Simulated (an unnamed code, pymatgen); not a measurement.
**BeAg: calculated diffraction lines**

Space group Pm-3m (no. 221), a = 2.9489 Å.

| site | atom | x | y | z |
| --- | --- | --- | --- | --- |
| 1a | Ag | 0 | 0 | 0 |
| 1b | Be | 1/2 | 1/2 | 1/2 |

The structure is made up (other elements in a known structure type) and was relaxed with DFT (PBE) in that symmetry; it need not be stable.

Predict the lines for Cu Kα (mean) X-rays, λ = 1.54184 Å, 5° to 90° (all lines), with isotropic B of 1.14 Å² (Ag) and 2.34 Å² (Be).

```
2θ (°)   d (Å)      I  hkl
30.310  2.9489  100.0  100
43.396  2.0852   83.9  110
53.848  1.7025   22.2  111
63.048  1.4744   11.4  200
71.545  1.3188   24.0  210
79.638  1.2039   20.1  211
```

The strongest lines are 100 at 30.31°, 110 at 43.40° and 210 at 71.55°. Calculated with pymatgen: kinematic powder X-ray diffraction, neutral independent atoms without anomalous dispersion, Lorentz-polarisation factor of an unpolarised beam without monochromator.

Intensity goes as |F|² × multiplicity × Lorentz-polarisation factor, with F = Σ f exp(−B s²) × Σ exp 2πi(hx + ky + lz) over the elements, s = sin θ/λ (f in electrons):

| hkl | s (Å⁻¹) | Ag: f·T × phase sum | Be: f·T × phase sum | abs F | m | LP | I |
| --- | --- | --- | --- | --- | --- | --- | --- |
| 100 | 0.170 | 38.72 × (1.00) | 2.14 × (-1.00) | 36.6 | 6 | 26.5 | 100.0 |
| 211 | 0.415 | 22.31 × (1.00) | 1.01 × (1.00) | 23.3 | 24 | 3.3 | 20.1 |
| 200 | 0.339 | 26.65 × (1.00) | 1.24 × (1.00) | 27.9 | 6 | 5.2 | 11.4 |

For 100, |F| is 90 % of what all atoms in phase would give; for 211 it is 100 %.

Give the powder pattern for neutrons of λ = 2.41 Å, 2θ from 10° to 80° (lines of intensity 0.5 or more; no thermal factor).

```csv
2θ (°),d (Å),I,hkl
48.238,2.9489,1.7,100
70.605,2.0852,100.0,110
```

The strongest lines are 110 at 70.61° and 100 at 48.24°. These are simulated lines (pymatgen; kinematic powder neutron diffraction, constant wavelength, bound coherent scattering lengths of natural elements, Lorentz factor 1/(sin² θ cos θ), nuclear scattering alone).

Scattering powers: Ag Z = 47, b = 5.922 fm and Be Z = 4, b = 7.79 fm.

Measured cost of the runs behind these results (BeAg), all on 4 threads of Arm Neoverse V2, shared host:

| program | run | level | atoms | k-mesh | cutoff | wall time |
| --- | --- | --- | --- | --- | --- | --- |
| pymatgen | X-ray powder pattern | – | – | – | – | 1 s |
| pymatgen | neutron powder pattern | – | – | – | – | 1 s |
| unnamed code | cell relaxation | PBE | 2 | 9×9×9 | 420 eV | 1.3 s |

[Logs are printed without paths, hosts, clocks, repeated set-up lines and the standing remarks that a program may print on its own settings, such as how far it seeks lower states.]

[A formula made up here can match a known compound.]
